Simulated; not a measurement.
# Slab bands of 1T-NiTe2, single, part 2 of 3

Aim: the slab bands of 1T-NiTe2, single, with their weight on the outer layers.

Plane-wave DFT, PBE-D3(BJ), built-in PAW (the session's first sound run).

So far, work function, upper face (eV): step 2 (relaxation) 4.49.

### 3. Bands and layer weights

This step: plane-wave DFT, PBE, built-in PAW.

The bands of the relaxed layer, with projections on the atoms.

File input.yaml:

```yaml
crystal:
  lattice:
    - [3.78, 0.0, 0.0]
    - [-1.89, 3.2735760263, 0.0]
    - [0.0, 0.0, 20.503961661]
  atoms:
    - { symbol: Te, position: [0.6666666667, 0.3333333333, 0.4337092281] }
    - { symbol: Ni, position: [0.0, 0.0, 0.4999999996] }
    - { symbol: Te, position: [0.3333333333, 0.6666666667, 0.5662907723] }
kpoints:
  mp_grid: { grid: [12, 12, 1] }
  band_path:
    path: [[0, 0, 0], [0.5, 0, 0], [0.33333333, 0.33333333, 0], [0, 0, 0]]
    npoints: 24
hamiltonian:
  xc: pbe
scf:
  occupations: { method: fermi_dirac, width: 0.05 }
  convergence: { dr2_threshold: 1.0e-09 }
efield:
  axis: 3
  dipole_correction: true
  ramp_position: 0.97
  ramp_width: 0.06
output:
  fatbands: true
  dos: { projected: true, e_range: [-8, 5] }
  write_potential: true
  write_density: true
  volumetric_format: npy
  elf: true
```

Started as:

```bash
dft run input.yaml --threads 2 --pin off --max-ram 3072MiB --backend cpu --events-out ev --progress --plain --runs-dir out
```

Numbers of over 12 decimals in the logs are rounded to 6 here.

The log of the run:

```text
[...]
Crystal: 3 atoms, lattice volume = 253.718 Å³
Basis set: ecut = 420 eV, 4929 PW (Γ)
Bands: 30, of which v1, the nominal top of the filled ones, is band 25 counted from 1 (24 counted from 0)
Symmetry: 6 space group operations
k-points: 19 of 144 (time reversal used)
[...]
SCF iter   1: F=—  HF=-19800.095630 eV  |F-HF|=—  |Δ(HF+E_count)|=         —  Δρ=4.65e-3  dr2=5.04e-2  ethr=1.77e-3  p=0.000 e·Å  D=2.25e-10 V/Å  ΔV_dip=-0.00 eV  dr2_dipole=4.47e-8  V_vac-E_F(+/−)=4.43/4.43 eV  ⟨swp⟩=9.1  Hψ=2930  notcnv=0
[...]
SCF iter   9: F=-19800.091517 eV  HF=-19800.091517 eV  |F-HF|=4.51e-10  |Δ(HF+E_count)|=   1.13e-7  Δρ=3.21e-7  dr2=3.27e-10  ethr=2.00e-12  p=0.000 e·Å  D=7.34e-9 V/Å  ΔV_dip=-0.00 eV  dr2_dipole=1.85e-15  V_vac-E_F(+/−)=4.45/4.45 eV  ⟨swp⟩=4.9  Hψ=2022  notcnv=0
SCF 1 converged in 9 iterations: F = -19800.091517 eV  dr2 = 3.27e-10
[...]
NSCF: frozen V_eff on 73 k-points
efield: sawtooth ramp at fractional position 0.9700 (kept from the solve that this one continues, or follows in the run), width 0.0600; the density the first Hamiltonian is built on has a dipole p = 0.000 e·Å; the dipole correction subtracts the counter field D = 7.34e-9 V/Å, which shifts the + side's vacuum level by -0.00 eV against the − side's; the planar-averaged density in the ramp window peaks in size at 3.8e-6 e/Å³
WARN: The output density's exchange-correlation potential varies sharply where the density is thin. Do not read a vacuum level from v_tot or v_xc, or from such a field of the output density. On a cell that repeats whose density bears no net charge and no dipole along the vacuum's axis use v_es (v_loc + v_h of the components); under efield.dipole_correction with no amplitude use v_es + v_field, which holds any externa [...]
SCF converged after 9 iterations
Free energy (F): -19800.091517 eV
[...]
Internal energy: -19800.080393 eV  (E = F + TS)
E sigma→0 (E₀):  -19800.085955 eV
Entropy (-TS):   -0.011125 eV (-3.708 meV/atom)
Fermi energy:    0.081106 eV
Dipole field:    D = 0.000000 V/Å  (p = 0.000000 e·Å, saw-weighted, corrected)
Work function:   Φ+ = 4.4498 eV   Φ− = 4.4498 eV
[...]
--- Band table (eV; the first three rows and the last of 19) ---
  k-point 0: bands = [... 21 lower, -1.7183, -0.7229, 0.4667, 0.4667, 1.6398, 1.6398, 3.8051, 4.1259, ... 1 higher]
  k-point 1: bands = [... 21 lower, -1.7675, -0.6135, -0.0567, 0.2669, 1.2122, 1.6327, 3.9304, 4.2461, ... 1 higher]
  k-point 2: bands = [... 21 lower, -1.9333, -0.9483, -0.3408, -0.2015, 0.4132, 1.5856, 4.2174, 4.4614, ... 1 higher]
  k-point 18: bands = [... 21 lower, -2.8268, -2.2070, -1.6616, -1.6616, 0.3646, 0.3646, 4.4858, 6.4136, ... 1 higher]
```

It took 42 s on 2 threads of Arm Neoverse V1, shared host; peak memory 0.62 GiB.

This step gave:

```
energy at zero smearing   : -19800.0860 eV
work function, upper face : 4.450 eV
```

The density of states has structure finer than the step of the table below, so its rows give means over 0.25 eV, whole bins alone (the curve runs from -8 to 2 eV). Peaks (eV: height): -4.710: 9.47, -4.290: 7.27, -3.540: 11.7, -3.410: 14.3, -3.310: 9.21, -2.200: 16.1, -1.840: 8.53.

Table of density of states by energy, zero at the Fermi level; means over each step:

| energy (eV) | density of states (states/eV a cell) |
| --- | --- |
| -6.25 | 0 |
| -6.00 | 0.561 |
| -5.75 | 1.19 |
| -5.50 | 1.57 |
| -5.25 | 0.881 |
| -5.00 | 0.786 |
| -4.75 | 4.02 |
| -4.50 | 3.90 |
| -4.25 | 2.46 |
| -4.00 | 1.19 |
| -3.75 | 1.77 |
| -3.50 | 8.20 |
| -3.25 | 4.35 |
| -3.00 | 3.33 |
| -2.75 | 3.55 |
| -2.50 | 3.62 |
| -2.25 | 8.01 |
| -2.00 | 4.86 |
| -1.75 | 5.18 |
| -1.50 | 3.39 |
| -1.25 | 2.14 |
| -1.00 | 1.78 |
| -0.75 | 2.02 |
| -0.50 | 1.26 |
| -0.25 | 0.965 |
| 0.00 | 1.41 |
| 0.25 | 3.03 |
| 0.50 | 2.94 |
| 0.75 | 2.86 |
| 1.00 | 3.17 |
| 1.25 | 2.22 |
| 1.50 | 1.08 |
| 1.75 | 0 |

Projected DOS per atom over height of the atomic layer and energy from the Fermi level. Layers: Te Ni Te from below.

Ten even steps from '_' (0.00 states/eV) to '@' (5.14 states/eV), each cell a mean:
```
______
..__..
::..::
::..::
______
..__..
......
..::..
..**..
__@@__
..==..
..==..
..==..
......
--..--
______
______
______
______
______
______
______
```
Columns: height of the atomic layer (Å) from 8.89 to 11.6; rows upwards: energy from the Fermi level (eV) from -7.96 to 1.95.

Electronic bands along the path, in eV, zero at the Fermi level:

| point | band 22 | band 23 | band 24 | band 25 | band 26 | band 27 | band 28 | band 29 |
| --- | --- | --- | --- | --- | --- | --- | --- | --- |
| Γ | -1.80 | -0.80 | 0.39 | 0.39 | 1.56 | 1.56 | 3.72 | 4.04 |
| halfway | -2.18 | -1.52 | -0.83 | -0.77 | 0.21 | 1.42 | 4.01 | 4.57 |
| M | -2.21 | -2.19 | -2.08 | -2.02 | 0.74 | 1.28 | 3.05 | 5.13 |
| halfway | -2.45 | -2.23 | -1.82 | -1.71 | 0.37 | 0.69 | 4.14 | 5.91 |
| K | -2.91 | -2.29 | -1.74 | -1.74 | 0.28 | 0.28 | 4.40 | 6.33 |
| halfway | -2.19 | -1.58 | -1.55 | -0.55 | 0.30 | 0.79 | 4.74 | 4.81 |
| Γ | -1.80 | -0.80 | 0.39 | 0.39 | 1.56 | 1.56 | 3.72 | 4.04 |

ELF in the ca plane at fractional y = 0.000, with atoms of Ni within 0.2 Å of it. It is the smooth field of the valence electrons, not physical close to the nuclei.

Values, 6 rows by 16 columns, each cell a mean:
```
0.00 0.00 0.00 0.00 0.00 0.01 0.07 0.22 0.32 0.27 0.20 0.05 0.01 0.00 0.00 0.00
0.00 0.00 0.00 0.00 0.01 0.09 0.36 0.50 0.28 0.34 0.50 0.29 0.05 0.00 0.00 0.00
0.00 0.00 0.00 0.00 0.02 0.24 0.63 0.54 0.38 0.43 0.57 0.58 0.15 0.01 0.00 0.00
0.00 0.00 0.00 0.00 0.02 0.20 0.58 0.55 0.37 0.43 0.58 0.52 0.13 0.01 0.00 0.00
0.00 0.00 0.00 0.00 0.01 0.05 0.24 0.41 0.24 0.28 0.40 0.18 0.03 0.00 0.00 0.00
0.00 0.00 0.00 0.00 0.00 0.01 0.05 0.18 0.40 0.31 0.16 0.03 0.00 0.00 0.00 0.00
```
Columns run along c (16.0 Å, from fractional 0.08 to 0.86 of the cell), rows up along a (3.8 Å). Atoms in or near the plane, at fractional coordinates: Ni at (0.50, 0.00).

Valence density in the ca plane at fractional y = 0.000, with atoms of Ni within 0.2 Å of it. It is the smooth field of the valence electrons, not physical close to the nuclei.

Values in e/Å³, 6 rows by 16 columns, each cell a mean:
```
 0  0  0  0  0  0  0  0  8  4  0  0  0  0  0  0
 0  0  0  0  0  0  0  0  0  0  0  0  0  0  0  0
 0  0  0  0  0  0  0  0  0  0  0  0  0  0  0  0
 0  0  0  0  0  0  0  0  0  0  0  0  0  0  0  0
 0  0  0  0  0  0  0  0  1  1  0  0  0  0  0  0
 0  0  0  0  0  0  0  0 15  8  0  0  0  0  0  0
```
Columns run along c (16.0 Å, from fractional 0.08 to 0.86 of the cell), rows up along a (3.8 Å). Atoms in or near the plane, at fractional coordinates: Ni at (0.50, 0.00).

Electrostatic potential energy in the ca plane at fractional y = 0.000, with atoms of Ni within 0.2 Å of it. With pseudopotentials it is smooth inside the atoms' cores, unlike the true potential.

Ten even steps from '0' (-23 eV) to '9' (5 eV), each cell a mean:
```
99999999999999999999971000279999999999999999
99999999999999999999885101688999999999999999
99999999999999999998877767778899999999999999
99999999999999999987667888766789999999999999
99999999999999999986457888754689999999999999
99999999999999999986557888755689999999999999
99999999999999999987777888777789999999999999
99999999999999999998887434788899999999999999
99999999999999999999973000489999999999999999
99999999999999999999971000179999999999999999
```
Columns run along c (16.0 Å, from fractional 0.08 to 0.86 of the cell; values clipped at the 3rd and 97th percentile), rows up along a (3.8 Å). Atoms in or near the plane, at fractional coordinates: Ni at (0.50, 0.00).

The work function of the upper face is 4.45 eV.

### 4. With spin-orbit coupling

This step: plane-wave DFT, PBE, fully relativistic PAW with spin-orbit coupling.

Heavy atoms split their bands by spin-orbit coupling, so the bands are run again with fully relativistic files.

input.yaml, the sections that differ from step 3:

```yaml
hamiltonian:
  xc: pbe
  pseudopotentials: { kind: paw_fr }
magnetization:
  noncollinear: true
  spin_orbit: true
scf:
  occupations: { method: fermi_dirac, width: 0.05 }
  convergence: { dr2_threshold: 1.0e-08 }
output:
  fatbands: true
  write_potential: true
  write_density: true
  volumetric_format: npy
kpoints:
  mp_grid: { grid: [12, 12, 1] }
  band_path:
    path: [[0, 0, 0], [0.5, 0, 0], [0.33333333, 0.33333333, 0], [0, 0, 0]]
    npoints: 14
# crystal, efield: as in step 3
```

The log of the run:

```text
[...]
non-collinear run that drives no moment, with spin-orbit: no starting moment large enough to seed its density (crystal.atoms[].spin), no starting occupations that ask for one, no magnetisation constraint and no magnetic field, so the semilocal B_xc is pinned to zero
Crystal: 3 atoms, lattice volume = 253.718 Å³
Basis set: ecut = 420 eV, 4929 PW (Γ)
Bands: 60, of which v1, the nominal top of the filled ones, is band 50 counted from 1 (49 counted from 0)
Symmetry: 6 space group operations + 6 with time reversal
k-points: 19 of 144 (time reversal used)
Projection manifold: j_resolved (fully-relativistic pseudo-atomic orbitals)
[...]
SCF iter   1: F=—  HF=-19807.880847 eV  |F-HF|=—  |Δ(HF+E_count)|=         —  Δρ=7.49e-2  dr2=1.64e1  dr2_m=0.00e0 (ungated)  ethr=3.10e-3  |M|=0.00e0 ∫|m|=0.00e0 μB  |m|>n=0.0e0 m-floor=0.0e0 τ_xc=0.0e0  β_m=1.00  p=0.000 e·Å  D=3.07e-13 V/Å  ΔV_dip=-0.00 eV  dr2_dipole=1.84e-7  V_vac-E_F(+/−)=5.66/5.66 eV  ⟨swp⟩=14.2  Hψ=7046  notcnv=0  defer=14
[...]
spin=Noncollinear: LDOS preconditioning applied to the charge; magnetization (m_x, m_y, m_z) channels mix plain (no charge-response kernel on spin).
SCF iter   2: F=—  HF=-19805.786956 eV  |F-HF|=—  |Δ(HF+E_count)|=    2.09e0  Δρ=2.07e-2  dr2=6.82e-1  dr2_m=0.00e0 (ungated)  ethr=3.10e-3  |M|=0.00e0 ∫|m|=0.00e0 μB  |m|>n=0.0e0 m-floor=0.0e0 τ_xc=0.0e0  β_m=0.95  p=0.000 e·Å  D=4.03e-5 V/Å  ΔV_dip=-0.00 eV  dr2_dipole=7.40e-8  V_vac-E_F(+/−)=4.90/4.90 eV  ⟨swp⟩=4.2  Hψ=2492  notcnv=0  defer=47
[...]
SCF iter  11: F=-19805.859836 eV  HF=-19805.859836 eV  |F-HF|=1.38e-10  |Δ(HF+E_count)|=   2.09e-8  Δρ=3.62e-7  dr2=2.98e-10  dr2_m=0.00e0 (ungated)  ethr=2.00e-11  |M|=0.00e0 ∫|m|=0.00e0 μB  |m|>n=0.0e0 m-floor=0.0e0 τ_xc=0.0e0  p=0.000 e·Å  D=2.05e-7 V/Å  ΔV_dip=-0.00 eV  dr2_dipole=1.00e-11  V_vac-E_F(+/−)=4.42/4.42 eV  ⟨swp⟩=15.5  Hψ=4303  notcnv=0
SCF 1 converged in 11 iterations: F = -19805.859836 eV  dr2 = 2.98e-10
[...]
SCF converged after 11 iterations
Magnetization: |M| = 0.0000 μB,  M = (+0.0000, +0.0000, +0.0000) μB
Absolute magnetization: 0.0000 μB (∫|m|)
  site 0: m = (+0.0000, +0.0000, +0.0000) μB, |m| = 0.0000 μB  (R = 1.06 Å)
  site 1: m = (+0.0000, +0.0000, +0.0000) μB, |m| = 0.0000 μB  (R = 1.06 Å)
  site 2: m = (+0.0000, +0.0000, +0.0000) μB, |m| = 0.0000 μB  (R = 1.06 Å)
Free energy (F): -19805.859836 eV
[...]
Internal energy: -19805.846807 eV  (E = F + TS)
E sigma→0 (E₀):  -19805.853321 eV
Entropy (-TS):   -0.013029 eV (-4.343 meV/atom)
Fermi energy:    0.103228 eV
Dipole field:    D = -0.000004 V/Å  (p = -0.000005 e·Å, saw-weighted, corrected)
Work function:   Φ+ = 4.4199 eV   Φ− = 4.4199 eV
[...]
--- Band table (eV; the first three rows and the last of 19) ---
  k-point 0: bands = [... 46 lower, 0.2758, 0.2758, 0.8346, 0.8346, 1.4100, 1.4100, 1.9110, 1.9110, ... 6 higher]
  k-point 1: bands = [... 46 lower, -0.0093, -0.0093, 0.3970, 0.3970, 1.2302, 1.2302, 1.7132, 1.7132, ... 6 higher]
  k-point 2: bands = [... 46 lower, -0.4578, -0.4578, -0.0418, -0.0418, 0.4924, 0.4924, 1.6254, 1.6254, ... 6 higher]
  k-point 18: bands = [... 46 lower, -1.6519, -1.6519, -1.5832, -1.5832, 0.3285, 0.3285, 0.4497, 0.4497, ... 6 higher]
```

Run time: 3.5 min. Hardware: 2 threads; peak memory 1.3 GiB.

This step gave:

```
energy at zero smearing   : -19805.8533 eV
work function, upper face : 4.420 eV
```

The electronic bands at the labelled points (eV, zero at the Fermi level):

| point | band 47 | band 48 | band 49 | band 50 | band 51 | band 52 | band 53 | band 54 |
| --- | --- | --- | --- | --- | --- | --- | --- | --- |
| Γ | 0.17 | 0.17 | 0.73 | 0.73 | 1.31 | 1.31 | 1.81 | 1.81 |
| halfway | -1.03 | -1.03 | -0.59 | -0.59 | 0.20 | 0.20 | 1.45 | 1.45 |
| M | -2.03 | -2.03 | -1.84 | -1.84 | 0.68 | 0.68 | 1.34 | 1.34 |
| halfway | -1.81 | -1.81 | -1.67 | -1.67 | 0.32 | 0.32 | 0.73 | 0.73 |
| K | -1.76 | -1.76 | -1.69 | -1.69 | 0.23 | 0.23 | 0.35 | 0.35 |
| halfway | -1.52 | -1.52 | -0.58 | -0.58 | 0.29 | 0.29 | 0.84 | 0.84 |
| Γ | 0.17 | 0.17 | 0.73 | 0.73 | 1.31 | 1.31 | 1.81 | 1.81 |

The work function of the upper face is 4.42 eV.

### 5. Close to the zone centre

A Rashba splitting shows at small k, so a short path out of the zone centre is sampled finely.

input.yaml, as its differences from that of step 4:

```diff
@@ -30,4 +30,2 @@
   mp_grid: { grid: [12, 12, 1] }
-  band_path:
-    path: [[0, 0, 0], [0.5, 0, 0], [0.33333333, 0.33333333, 0], [0, 0, 0]]
-    npoints: 14
+  band_path: { path: [[0, 0, 0], [0.1563, 0, 0]], npoints: 30 }
```

The log of the run:

```text
[...]
Crystal: 3 atoms, lattice volume = 253.718 Å³
Basis set: ecut = 420 eV, 4929 PW (Γ)
Bands: 60, of which v1, the nominal top of the filled ones, is band 50 counted from 1 (49 counted from 0)
Symmetry: 6 space group operations + 6 with time reversal
k-points: 19 of 144 (time reversal used)
Projection manifold: j_resolved (fully-relativistic pseudo-atomic orbitals)
[...]
SCF iter   1: F=—  HF=-19807.880847 eV  |F-HF|=—  |Δ(HF+E_count)|=         —  Δρ=7.49e-2  dr2=1.64e1  dr2_m=0.00e0 (ungated)  ethr=3.10e-3  |M|=0.00e0 ∫|m|=0.00e0 μB  |m|>n=0.0e0 m-floor=0.0e0 τ_xc=0.0e0  β_m=1.00  p=0.000 e·Å  D=3.07e-13 V/Å  ΔV_dip=-0.00 eV  dr2_dipole=1.84e-7  V_vac-E_F(+/−)=5.66/5.66 eV  ⟨swp⟩=14.2  Hψ=7046  notcnv=0  defer=14
[...]
SCF iter  11: F=-19805.859836 eV  HF=-19805.859836 eV  |F-HF|=1.38e-10  |Δ(HF+E_count)|=   2.09e-8  Δρ=3.62e-7  dr2=2.98e-10  dr2_m=0.00e0 (ungated)  ethr=2.00e-11  |M|=0.00e0 ∫|m|=0.00e0 μB  |m|>n=0.0e0 m-floor=0.0e0 τ_xc=0.0e0  p=0.000 e·Å  D=2.05e-7 V/Å  ΔV_dip=-0.00 eV  dr2_dipole=1.00e-11  V_vac-E_F(+/−)=4.42/4.42 eV  ⟨swp⟩=15.5  Hψ=4303  notcnv=0
SCF 1 converged in 11 iterations: F = -19805.859836 eV  dr2 = 2.98e-10
[...]
SCF converged after 11 iterations
Magnetization: |M| = 0.0000 μB,  M = (+0.0000, +0.0000, +0.0000) μB
Absolute magnetization: 0.0000 μB (∫|m|)
  site 0: m = (+0.0000, +0.0000, +0.0000) μB, |m| = 0.0000 μB  (R = 1.06 Å)
  site 1: m = (+0.0000, +0.0000, +0.0000) μB, |m| = 0.0000 μB  (R = 1.06 Å)
  site 2: m = (+0.0000, +0.0000, +0.0000) μB, |m| = 0.0000 μB  (R = 1.06 Å)
Free energy (F): -19805.859836 eV
[...]
Internal energy: -19805.846807 eV  (E = F + TS)
E sigma→0 (E₀):  -19805.853321 eV
Entropy (-TS):   -0.013029 eV (-4.343 meV/atom)
Fermi energy:    0.103228 eV
Dipole field:    D = -0.000004 V/Å  (p = -0.000005 e·Å, saw-weighted, corrected)
Work function:   Φ+ = 4.4199 eV   Φ− = 4.4199 eV
[...]
--- Band table (eV; the first three rows and the last of 19) ---
  k-point 0: bands = [... 46 lower, 0.2758, 0.2758, 0.8346, 0.8346, 1.4100, 1.4100, 1.9110, 1.9110, ... 6 higher]
  k-point 1: bands = [... 46 lower, -0.0093, -0.0093, 0.3970, 0.3970, 1.2302, 1.2302, 1.7132, 1.7132, ... 6 higher]
  k-point 2: bands = [... 46 lower, -0.4578, -0.4578, -0.0418, -0.0418, 0.4924, 0.4924, 1.6254, 1.6254, ... 6 higher]
  k-point 18: bands = [... 46 lower, -1.6519, -1.6519, -1.5832, -1.5832, 0.3285, 0.3285, 0.4497, 0.4497, ... 6 higher]
```

It took 2.9 min on 2 threads; peak memory 1.3 GiB.

(Continued in part 3 of 3.)

[Logs are printed without paths, hosts, clocks, repeated set-up lines and the standing remarks that a program may print on its own settings, such as how far it seeks lower states.]

[Hosts, paths, dates, database ids (printed as entryN), source tags and the programs' standing remarks are cut or masked in the printed files.]

[Maps of the electrostatic potential energy from the program leave out the sawtooth potential of an applied field or a dipole correction, so their vacuum need not be flat; planar profiles and work functions include it.]

[The density of states shown here was stored with 400 of the rows of the run's finer table, so its peaks can read low, often by over a quarter, or be missed, and its means over a window can be off by a tenth or more.]
